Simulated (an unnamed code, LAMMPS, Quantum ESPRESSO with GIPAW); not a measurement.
# Ge5Ca3K6O16: from melt to NMR spectrum

Wanted: shieldings and quadrupolar couplings for each kind of site. The system is a germanate glass of 30 atoms, Ge5Ca3K6O16.

## Step 1: A classical quench

A disordered network takes many picoseconds of dynamics to form, which is cheap only with a classical potential.

5 GeO2, 3 K2O and 3 CaO are placed at random in a cube, melted at 3000 K and cooled at 20 K/ps under a pair potential with partial charges, then annealed from 600 K and put through a short minimisation. The parameters are a working set for making starting structures, not a validated force field for this composition.

glass.data reads:

```
glass

30 atoms
4 atom types

0 7.8188 xlo xhi
0 7.8188 ylo yhi
0 7.8188 zlo zhi

Masses

1 72.630 # Ge
2 40.078 # Ca
3 39.098 # K
4 15.999 # O

Atoms # charge

1 1 2.4000 1.2345 3.0410 4.0754
2 1 2.4000 5.5421 2.2926 6.9029
3 1 2.4000 2.0200 6.1953 6.1586
4 1 2.4000 7.4242 6.5958 6.4160
5 1 2.4000 1.1539 2.2080 6.7008
6 2 1.2000 7.7969 4.8651 5.0087
7 2 1.2000 2.5382 3.3431 0.5073
8 2 1.2000 2.0320 3.2918 2.4349
9 3 0.6000 4.0746 0.1282 0.9129
10 3 0.6000 0.4201 0.7447 1.1714
11 3 0.6000 3.7768 5.7417 4.0115
12 3 0.6000 4.5251 2.2139 0.8458
13 3 0.6000 1.0516 5.0851 0.0343
14 3 0.6000 1.8765 6.9786 0.6346
15 4 -1.2000 6.4391 3.8925 2.6310
16 4 -1.2000 5.4463 0.7984 4.9941
17 4 -1.2000 4.4203 4.4419 0.4212
18 4 -1.2000 2.1136 1.4724 0.2397
19 4 -1.2000 5.7196 0.5042 7.3965
20 4 -1.2000 5.9635 5.9415 4.6777
21 4 -1.2000 0.7901 3.9508 6.3449
22 4 -1.2000 0.9302 1.3093 3.2950
23 4 -1.2000 7.6228 1.2061 5.4334
24 4 -1.2000 7.6512 7.3159 3.2890
[... 3 lines left out ...]
28 4 -1.2000 0.6975 2.9882 0.9694
29 4 -1.2000 1.8811 5.7872 4.4059
30 4 -1.2000 7.0457 7.1215 0.6848
```

in.glass reads:

```
units metal
atom_style charge
boundary p p p
read_data glass.data
pair_style hybrid/overlay coul/dsf 0.25 8.0 pedone 5.5
pair_coeff * * coul/dsf
pair_coeff 1 1 pedone 0 1 1 20 # Ge-Ge
pair_coeff 1 2 pedone 0 1 1 20 # Ge-Ca
pair_coeff 1 3 pedone 0 1 1 20 # Ge-K
pair_coeff 1 4 pedone 0.158118 2.29423 2.261313 5 # Ge-O
pair_coeff 2 2 pedone 0 1 1 20 # Ca-Ca
pair_coeff 2 3 pedone 0 1 1 20 # Ca-K
pair_coeff 2 4 pedone 0.030211 2.241334 2.923245 5 # Ca-O
pair_coeff 3 3 pedone 0 1 1 20 # K-K
pair_coeff 3 4 pedone 0.011612 2.062605 3.305308 5 # K-O
pair_coeff 4 4 pedone 0.042395 1.379316 3.618701 22 # O-O
neigh_modify every 1 delay 0 check yes one 4000
minimize 1e-6 1e-6 300 3000
reset_timestep 0
timestep 0.001
velocity all create 3000 6404 mom yes rot yes
thermo_style custom step temp pe press vol density
thermo 5000
fix 1 all nvt temp 3000 3000 0.1
run 20000
unfix 1
timestep 0.002
thermo 5625
dump 1 all custom 13500 quench.dump id type xs ys zs
dump_modify 1 sort id
fix 2 all nvt temp 3000 300 0.1
run 67500
unfix 2
undump 1
thermo 2500
fix 3 all npt temp 600 300 0.1 iso 1.0 1.0 1.0
run 15000
unfix 3
fix 4 all box/relax iso 0.0
minimize 1e-10 1e-8 2000 20000
write_dump all custom final.dump id type xs ys zs modify sort id
```

The run is started by

```
$ lmp -in in.glass -log none -nocite
```

Numbers of over 12 decimals in the logs are rounded to 6 here.

The log of the run:

```text
LAMMPS
  orthogonal box = (0 0 0) to (7.8188 7.8188 7.8188)
  30 atoms
   Step          Temp          E_pair         E_mol          TotEng         Press
         0   0             -160.26181      0             -160.26181      317664.77
        86   0             -316.63476      0             -316.63476      7261.133
Minimization stats:
  Stopping criterion = linesearch alpha is zero
  Energy initial, next-to-last, final =
     -160.261812651937  -316.634764288814  -316.634764288814
   Step          Temp          PotEng         Press          Volume        Density
         0   3000          -316.63476      32390.565      477.99165      3.3835148
      5000   2269.6104     -305.51545      65756.502      477.99165      3.3835148
     10000   2775.8135     -305.1688       41354.61       477.99165      3.3835148
     15000   2904.3626     -306.32264      98449.784      477.99165      3.3835148
     20000   3003.6675     -310.38717      61886.347      477.99165      3.3835148
   Step          Temp          PotEng         Press          Volume        Density
     20000   3003.6675     -310.38717      61886.347      477.99165      3.3835148
     22500   2665.8759     -308.04714      45402.008      477.99165      3.3835148
     28125   2877.9391     -308.2743       53566.883      477.99165      3.3835148
     33750   2623.0442     -312.21067      27722.68       477.99165      3.3835148
     39375   2260.0382     -310.57698      40719.519      477.99165      3.3835148
     45000   1476.4033     -310.61349      56246.613      477.99165      3.3835148
     50625   1888.1361     -313.9675       17069.142      477.99165      3.3835148
     56250   1432.0363     -314.50214      35052.547      477.99165      3.3835148
     61875   1305.3569     -313.16638      26852.408      477.99165      3.3835148
     67500   781.5506      -315.81739     -21859.47       477.99165      3.3835148
     73125   866.89216     -317.72129      18475.085      477.99165      3.3835148
     78750   609.48055     -317.59717     -21235.378      477.99165      3.3835148
     84375   476.57559     -319.02526      5416.6737      477.99165      3.3835148
     87500   232.45512     -319.3064      -9536.2324      477.99165      3.3835148
   Step          Temp          PotEng         Press          Volume        Density
     87500   232.45512     -319.3064      -9536.2324      477.99165      3.3835148
     90000   678.73837     -318.59833      23138.119      458.26908      3.5291315
     92500   464.69585     -318.28048      2270.5978      480.16318      3.368213
     95000   418.46455     -318.64745      22912.19       471.83422      3.4276697
     97500   280.37213     -318.93504      16730.168      458.69442      3.525859
    100000   422.93311     -319.25658     -2664.2439      473.06412      3.4187582
    102500   262.49883     -319.19627     -5071.0227      473.95029      3.412366
WARNING: Energy due to 1 extra global DOFs will be included in minimizer energies
   Step          Temp          PotEng         Press          Volume        Density
    102500   262.49883     -319.19627     -5071.0227      473.95029      3.412366
    102642   262.49883     -320.27983      2274.4446      467.81336      3.4571305
Minimization stats:
  Stopping criterion = linesearch alpha is zero
  Energy initial, next-to-last, final =
     -319.196273104618  -320.279827457099  -320.279827457099
```

## Step 2: DFT relaxation

Shieldings move by ppm for hundredths of an ångström, so the atoms must first be relaxed by DFT. Cell and atoms are free.

This step: DFT, PBE, plane waves, PAW, scalar-relativistic, relaxation; PAW set soft_1 (unnamed code).

input.yaml reads:

```yaml
crystal:
  lattice:
    - [7.7629038534, 0.0, 0.0]
    - [0.0, 7.7629038534, 0.0]
    - [0.0, 0.0, 7.7629038534]
  atoms:
    - { symbol: Ge, position: [0.72701, 0.871655, 0.554118] }
    - { symbol: Ge, position: [0.035244, 0.099613, 0.741796] }
    - { symbol: Ge, position: [0.152624, 0.602778, 0.303924] }
    - { symbol: Ge, position: [0.351154, 0.358673, 0.624881] }
    - { symbol: Ge, position: [0.414244, 0.416267, 0.991777] }
    - { symbol: Ca, position: [0.256352, 0.760311, 0.652921] }
    - { symbol: Ca, position: [0.670152, 0.572254, 0.301713] }
    - { symbol: Ca, position: [0.742097, 0.4106, 0.726554] }
    - { symbol: K, position: [0.397434, 0.901633, 0.002882] }
    - { symbol: K, position: [0.725226, 0.188532, 0.127648] }
    - { symbol: K, position: [0.402078, 0.049714, 0.377701] }
    - { symbol: K, position: [0.057694, 0.158164, 0.249984] }
    - { symbol: K, position: [0.777751, 0.824439, 0.99928] }
    - { symbol: K, position: [0.994945, 0.589158, 0.917058] }
    - { symbol: O, position: [0.957892, 0.526872, 0.24449] }
    - { symbol: O, position: [0.53086, 0.870796, 0.652742] }
    - { symbol: O, position: [0.216626, 0.497511, 0.48818] }
    - { symbol: O, position: [0.532206, 0.393102, 0.493492] }
    - { symbol: O, position: [0.491271, 0.267802, 0.796487] }
    - { symbol: O, position: [0.616695, 0.514966, 0.007536] }
    - { symbol: O, position: [0.816005, 0.679845, 0.617778] }
    - { symbol: O, position: [0.092466, 0.91645, 0.846176] }
    - { symbol: O, position: [0.302843, 0.501983, 0.807984] }
    - { symbol: O, position: [0.201303, 0.184603, 0.622636] }
    - { symbol: O, position: [0.694207, 0.875524, 0.334961] }
    - { symbol: O, position: [0.864707, 0.03789, 0.610022] }
    - { symbol: O, position: [0.379329, 0.234463, 0.112737] }
    - { symbol: O, position: [0.95064, 0.248556, 0.875406] }
    - { symbol: O, position: [0.302365, 0.562711, 0.144416] }
    - { symbol: O, position: [0.163581, 0.815085, 0.358551] }
  symmetry: { detect: false }
kpoints:
  mp_grid: { grid: [2, 2, 2] }
scf:
  occupations: { method: fermi_dirac, width: 0.05 }
hamiltonian:
  xc: pbe
  pseudopotentials: { kind: paw, paw: { folder: soft_1 } }
output:
  forces: true
  stress: true
relax:
  f_tol: 0.04
  max_steps: 100
  escape_saddle: false
  cell: { stress_tol: 0.4, fix: [] }
```

The run is started by

```
$ dft run input.yaml --threads 4 --pin off --max-ram 14336MiB --backend cpu --events-out ev --progress --plain --runs-dir out
```

The log of the run:

```text
Engine: dft, aarch64-unknown-linux-gnu
Pseudopotentials: kind: paw
Pseudopotential: Ge, paw, valence charge 14, recommended cutoff 420 eV (normal), soft_1/Ge.paw
Pseudopotential: Ca, paw, valence charge 10, recommended cutoff 420 eV (normal), soft_1/Ca.paw
Pseudopotential: K, paw, valence charge 9, recommended cutoff 420 eV (normal), soft_1/K.paw
Pseudopotential: O, paw, valence charge 6, recommended cutoff 420 eV (normal), soft_1/O.paw
Functional definition: PBE
  parameter kappa = 0.804
  parameter beta = 0.066725
  exchange = pbe_x(kappa = kappa, mu = beta*pi^2/3)
  correlation = pbe_c(beta = beta)
Crystal: 30 atoms, lattice volume = 467.813 Å³
Basis set: ecut = 420 eV, 9093 PW (Γ), exchange–correlation on 108×108×108 points (8 copies of the dense FFT grid, shifted against one another)
Bands: 155, of which v1, the nominal top of the filled ones, is band 125 counted from 1 (124 counted from 0)
Symmetry: 1 space group operations
k-points: 8
Non-local potential: Ge, projectors of the file, l = 0: 2, l = 1: 2, l = 2: 3, l = 3: 1
Non-local potential: Ca, projectors of the file, l = 0: 3, l = 1: 2, l = 2: 2
Non-local potential: K, projectors of the file, l = 0: 3, l = 1: 2, l = 2: 2
Non-local potential: O, projectors of the file, l = 0: 2, l = 1: 2, l = 2: 1
PAW form: soft (Blöchl's): semilocal exchange-correlation on the pseudo side does not see the compensation charge
PAW one-centre angular grid: Ge, 590 points (default); XC on 64 Gauss nodes
PAW one-centre angular grid: Ca, 110 points (default); XC on 64 Gauss nodes
PAW one-centre angular grid: K, 110 points (default); XC on 64 Gauss nodes
PAW one-centre angular grid: O, 110 points (default); XC on 64 Gauss nodes
Initial density: superposition of atomic densities (chi_scale 0.1, normalization cell, long waves kept (reshape's long-wave potential 0.55 eV rms))
Initial wavefunctions: pseudopotential atomic-orbital guess
Functional: x = pbe(κ = 0.804, μ = 0.219515), c = pbe(β = 0.066725)
SCF iter   1: F=—  HF=-45260.900408 eV  |F-HF|=—  |Δ(HF+E_count)|=         —  Δρ=7.84e-2  dr2=5.68e1  ethr=3.10e-3  ⟨swp⟩=9.6  Hψ=5828  notcnv=0  defer=69
preconditioner: auto → Resta (q_TF=auto, 2.458 Å⁻¹)  ε∞=3.6  [insulator: Δε(μ)=0.233 eV  Ē_g=16.225 eV  σ=0.050 eV  W_gap=0.78  n_scr=122 (ndim 8)  ℏωp=26.1 eV  f_vac=0.004  D(μ)=1.61/eV (n_scr^D=0)  ε∞_Penn≈3.6]
SCF iter   2: F=—  HF=-45248.063828 eV  |F-HF|=—  |Δ(HF+E_count)|=    1.28e1  Δρ=3.54e-2  dr2=1.17e1  ethr=3.10e-3  ⟨swp⟩=4.0  Hψ=2607  notcnv=0  defer=170
SCF iter   3: F=—  HF=-45245.017136 eV  |F-HF|=—  |Δ(HF+E_count)|=    3.05e0  Δρ=1.44e-2  dr2=1.54e0  ethr=3.10e-3  ⟨swp⟩=5.8  Hψ=3085  notcnv=0  defer=187
SCF iter   4: F=—  HF=-45244.697486 eV  |F-HF|=—  |Δ(HF+E_count)|=   3.20e-1  Δρ=4.38e-3  dr2=1.76e-1  ethr=6.17e-4  ⟨swp⟩=4.8  Hψ=1811  notcnv=0  defer=197
SCF iter   5: F=—  HF=-45244.690014 eV  |F-HF|=—  |Δ(HF+E_count)|=   7.47e-3  Δρ=1.43e-3  dr2=1.30e-2  ethr=7.06e-5  ⟨swp⟩=5.0  Hψ=2033  notcnv=0  defer=197
SCF iter   6: F=—  HF=-45244.694861 eV  |F-HF|=—  |Δ(HF+E_count)|=   4.85e-3  Δρ=7.53e-4  dr2=2.33e-3  ethr=5.22e-6  ⟨swp⟩=2.0  Hψ=2114  notcnv=0  defer=200
SCF iter   7: F=—  HF=-45244.695109 eV  |F-HF|=—  |Δ(HF+E_count)|=   2.48e-4  Δρ=2.69e-4  dr2=3.72e-4  ethr=9.32e-7  ⟨swp⟩=2.0  Hψ=1968  notcnv=0  defer=200
SCF iter   8: F=—  HF=-45244.695245 eV  |F-HF|=—  |Δ(HF+E_count)|=   1.36e-4  Δρ=7.05e-5  dr2=3.16e-5  ethr=1.49e-7  ⟨swp⟩=2.0  Hψ=1968  notcnv=0  defer=200
SCF iter   9: F=—  HF=-45244.695934 eV  |F-HF|=—  |Δ(HF+E_count)|=   6.90e-4  Δρ=3.94e-5  dr2=7.17e-6  ethr=1.26e-8  ⟨swp⟩=2.0  Hψ=2097  notcnv=0  defer=200
SCF iter  10: F=—  HF=-45244.695937 eV  |F-HF|=—  |Δ(HF+E_count)|=   2.99e-6  Δρ=1.15e-5  dr2=8.28e-7  ethr=2.87e-9  ⟨swp⟩=2.0  Hψ=1968  notcnv=0  defer=200
[...]
SCF converged after 4 iterations
Free energy (F): -45248.951024 eV
Harris-Foulkes:  -45248.951024 eV  (|F-HF|=4.18e-9)
Internal energy: -45248.951024 eV  (E = F + TS)
E sigma→0 (E₀):  -45248.951024 eV
Fermi energy:    6.403765 eV
--- Per-component energies (eV) ---
  E_band       = -2027.529922
  E_kinetic    = 5460.260568
  E_local      = -26465.187845  (includes V_loc(G=0)·N_el)
  E_nonlocal   = 2309.099060
  E_hartree    = 11267.749057
  E_xc         = -2702.595037
  E_vxc        = -3260.840805  (∫ρ·V_xc dr)
  E_paw        = -19995.503979  (= ΣΔE_a)
  E_vpaw       = -2606.370701  (= ΣTr[D̂ρ^β])
  E_aug_tail   = 0.012187  (compensation charges beyond the density's cutoff)
  E_ewald      = -15122.785036
  E_smearing   = -0.000000  (= −TS)
  E_closure    = -0.000000  (closes the sum)
  Σ components = -45248.951024   (vs F -45248.951024, Δ=0.00e0)
--- Forces (eV/Å), atoms counted from 1 ---
  atom   1  Ge     0.01713015    -0.01211749     0.00783788
  atom   2  Ge     0.00793921     0.00110281     0.00735933
  atom   3  Ge     0.01501366    -0.00094295     0.00666336
  atom   4  Ge    -0.00215366    -0.01458014    -0.00060482
  atom   5  Ge     0.00943775    -0.01069970    -0.01526152
  atom   6  Ca     0.00495993    -0.00189383     0.00387322
  atom   7  Ca    -0.01109236     0.00227059     0.00326265
  atom   8  Ca     0.03103332     0.01196458     0.01594785
  atom   9  K     -0.00295784    -0.00135221    -0.00131544
  atom  10  K      0.00183672     0.00506891    -0.01039831
  atom  11  K     -0.01370875     0.00345462    -0.00150894
  atom  12  K      0.01322476     0.00150337     0.00429619
  atom  13  K      0.00309888    -0.01190779     0.00230310
  atom  14  K     -0.01222691    -0.01544567    -0.02050995
[...]
atom  26  O     -0.00947596     0.00939714    -0.00333673
  atom  27  O      0.00719629     0.00968702    -0.00761234
  atom  28  O      0.01051771    -0.00684241     0.00355197
  atom  29  O     -0.00446920     0.01195923     0.01598228
  atom  30  O      0.00110234    -0.00447865    -0.00911204
  max |Σ_I F_I| component: 5.36e-5 eV/Å
--- Stress (GPa, compression-positive) ---
       -0.046344      -0.010454       0.007435
       -0.010454      -0.040529       0.037947
        0.007435       0.037946       0.002267
  P = ⅓ Tr σ = -0.0282 GPa (-0.282 kbar)
--- Relaxed structure (16 steps of the walk, 16 accepted, 2 SCFs on fresh bases) ---
  F+E_penalty+E_count = -45248.95102409 eV   max|allowed force component| = 3.384e-2 eV/Å   (the final SCF, on the basis selected at the relaxed cell)
  cell:  # Å, volume = 493.5654 Å³
    - [7.730872, -0.463719, 0.194542]
    - [-0.463719, 7.751136, 0.413938]
    - [0.194542, 0.413938, 8.294668]
  atoms:
    - { symbol: Ge, position: [0.732690, 0.872906, 0.526904] }
    - { symbol: Ge, position: [0.029837, 0.087850, 0.740758] }
    - { symbol: Ge, position: [0.164169, 0.592569, 0.330033] }
    - { symbol: Ge, position: [0.375111, 0.379626, 0.659021] }
    - { symbol: Ge, position: [0.422275, 0.424132, 1.004201] }
    - { symbol: Ca, position: [0.244263, 0.771657, 0.636185] }
    - { symbol: Ca, position: [0.686527, 0.594070, 0.305797] }
    - { symbol: Ca, position: [0.780980, 0.378555, 0.641749] }
    - { symbol: K, position: [0.303674, 0.917062, 0.031849] }
    - { symbol: K, position: [0.696271, 0.179116, 0.075059] }
    - { symbol: K, position: [0.441089, 0.099513, 0.390469] }
    - { symbol: K, position: [0.047276, 0.134969, 0.288910] }
    - { symbol: K, position: [0.700240, 0.799163, 0.886095] }
    - { symbol: K, position: [1.005638, 0.532552, 0.974828] }
    - { symbol: O, position: [0.952986, 0.484437, 0.301737] }
    - { symbol: O, position: [0.529582, 0.881403, 0.629721] }
    - { symbol: O, position: [0.215415, 0.504672, 0.533870] }
    - { symbol: O, position: [0.540287, 0.397239, 0.495844] }
    - { symbol: O, position: [0.527795, 0.313066, 0.816033] }
    - { symbol: O, position: [0.634126, 0.512938, 0.058288] }
    - { symbol: O, position: [0.815616, 0.677572, 0.593486] }
    - { symbol: O, position: [0.055463, 0.879133, 0.832231] }
    - { symbol: O, position: [0.312706, 0.524716, 0.824708] }
    - { symbol: O, position: [0.240720, 0.166212, 0.644462] }
    - { symbol: O, position: [0.718827, 0.899843, 0.312172] }
    - { symbol: O, position: [0.876235, 0.068876, 0.576880] }
    - { symbol: O, position: [0.340188, 0.224644, 0.113712] }
    - { symbol: O, position: [0.933632, 0.235552, 0.849498] }
    - { symbol: O, position: [0.303740, 0.580420, 0.151501] }
    - { symbol: O, position: [0.189642, 0.817487, 0.359831] }
```

Elapsed: 2.7 min, on 4 threads of Arm Neoverse V2, shared host; peak memory 1.9 GiB.

The steps of the relaxation:

```
step  energy less that of the first step (eV)  largest force component (eV/Å)  pressure (GPa)  volume (Å³)
   1                                   0.0000                          2.8274            8.01       467.81
   2                                  -2.5127                          1.2196            4.56       472.21
   3                                  -3.4625                          0.6257            0.66       489.08
   4                                  -3.7523                          0.3907           -0.36       492.27
   5                                  -3.8867                          0.2489           -0.30       492.23
   6                                  -3.9755                          0.1090           -0.02       489.83
   7                                  -3.9841                          0.1270           -0.02       490.66
   8                                  -3.9955                          0.0779            0.04       489.95
   9                                  -4.0213                          0.1487            0.02       487.43
  10                                  -4.0273                          0.1842           -0.07       486.76
  11                                  -4.0502                          0.2204            0.00       489.45
  12                                  -4.0680                          0.0901            0.02       488.78
  13                                  -4.0700                          0.0165            0.01       489.11
 14*                                  -4.2302                          0.0280            0.42       489.11
  15                                  -4.2448                          0.0424            0.11       492.01
  16                                  -4.2455                          0.0232            0.00       493.09
  17                                  -4.2453                          0.0339           -0.04       493.57
 18*                                  -4.2551                          0.0338           -0.03       493.57
```

Relaxation steps marked * repeat the geometry before them on a plane-wave basis chosen anew for their cell, so energy and pressure can jump there.

```
     cell as run  before  after  change
           a (Å)   7.763  7.747  -0.2 %
           b (Å)   7.763  7.776  +0.2 %
           c (Å)   7.763  8.307  +7.0 %
           α (°)   90.00  84.18  -6.5 %
           β (°)   90.00  87.39  -2.9 %
           γ (°)   90.00  96.77  +7.5 %
volume (Å³/atom)   15.59  16.45  +5.5 %
```

The atoms that moved most (Å, as changes of fractional coordinates times the final cell):

```
atom      dx      dy      dz  length
 K13  -0.610  -0.207  -0.964   1.159
 Ca8   0.299  -0.302  -0.709   0.827
  K9  -0.726   0.175   0.228   0.781
 K14   0.120  -0.420   0.458   0.633
 O15  -0.007  -0.303   0.456   0.548
 K10  -0.230  -0.081  -0.446   0.508
 K11   0.281   0.373   0.134   0.486
 O19   0.265   0.342   0.188   0.472
```

Final coordinates:

```xyz
30
Lattice="7.7309 -0.4637 0.1945 -0.4637 7.7511 0.4139 0.1945 0.4139 8.2947" Properties=species:S:1:pos:R:3 pbc="T T T"
Ge    5.3621    6.6444    4.8744
Ge    0.3340    0.9737    6.1865
Ge    1.0586    4.6536    3.0147
Ge    2.8521    3.0414    5.6965
Ge    3.2632    3.5074    8.5872
Ca    1.6543    6.1313    5.6439
Ca    5.0915    4.4129    2.9159
Ca    5.9870    2.8377    5.6317
K     1.9286    6.9806    0.7029
K     5.3143    1.0966    0.8322
K     3.4398    0.7284    3.3658
K     0.3591    1.1438    2.4615
K     5.2153    6.2365    7.8169
K     7.7171    4.0651    8.5020
O     7.2015    3.4379    2.8887
O     3.8079    6.8470    5.6912
O     1.5352    4.0329    4.6791
O     4.0891    3.0338    4.3824
O     4.0939    2.5197    7.0010
O     4.6758    3.7059    0.8192
O     6.1067    5.1194    5.3619
O     0.1830    7.1330    7.2778
O     2.3346    4.2635    7.1187
O     1.9093    1.4435    5.4612
O     5.2006    6.7707    3.1017
O     6.8543    0.3663    4.9840
O     2.5479    1.6306    1.1024
O     7.2738    1.7445    7.3254
O     2.1085    4.4208    1.5560
O     1.1570    6.3975    3.3600
```

[end of part 1 of 3]

[Banner, clock, file and message-heading lines were taken out of the pw.x and gipaw.x logs.]

[Logs are printed without paths, hosts, clocks, repeated set-up lines and the standing remarks that a program may print on its own settings, such as how far it seeks lower states.]

[Hosts, paths, dates, database ids (printed as entryN), source tags and the programs' standing remarks are cut or masked in the printed files.]

[Where a shifted k mesh is named, it is that of the shielding runs; field gradients and relaxations by the unnamed code can have run on the unshifted mesh.]

[This study's Quantum ESPRESSO runs used a patched development version (8.0dev).]
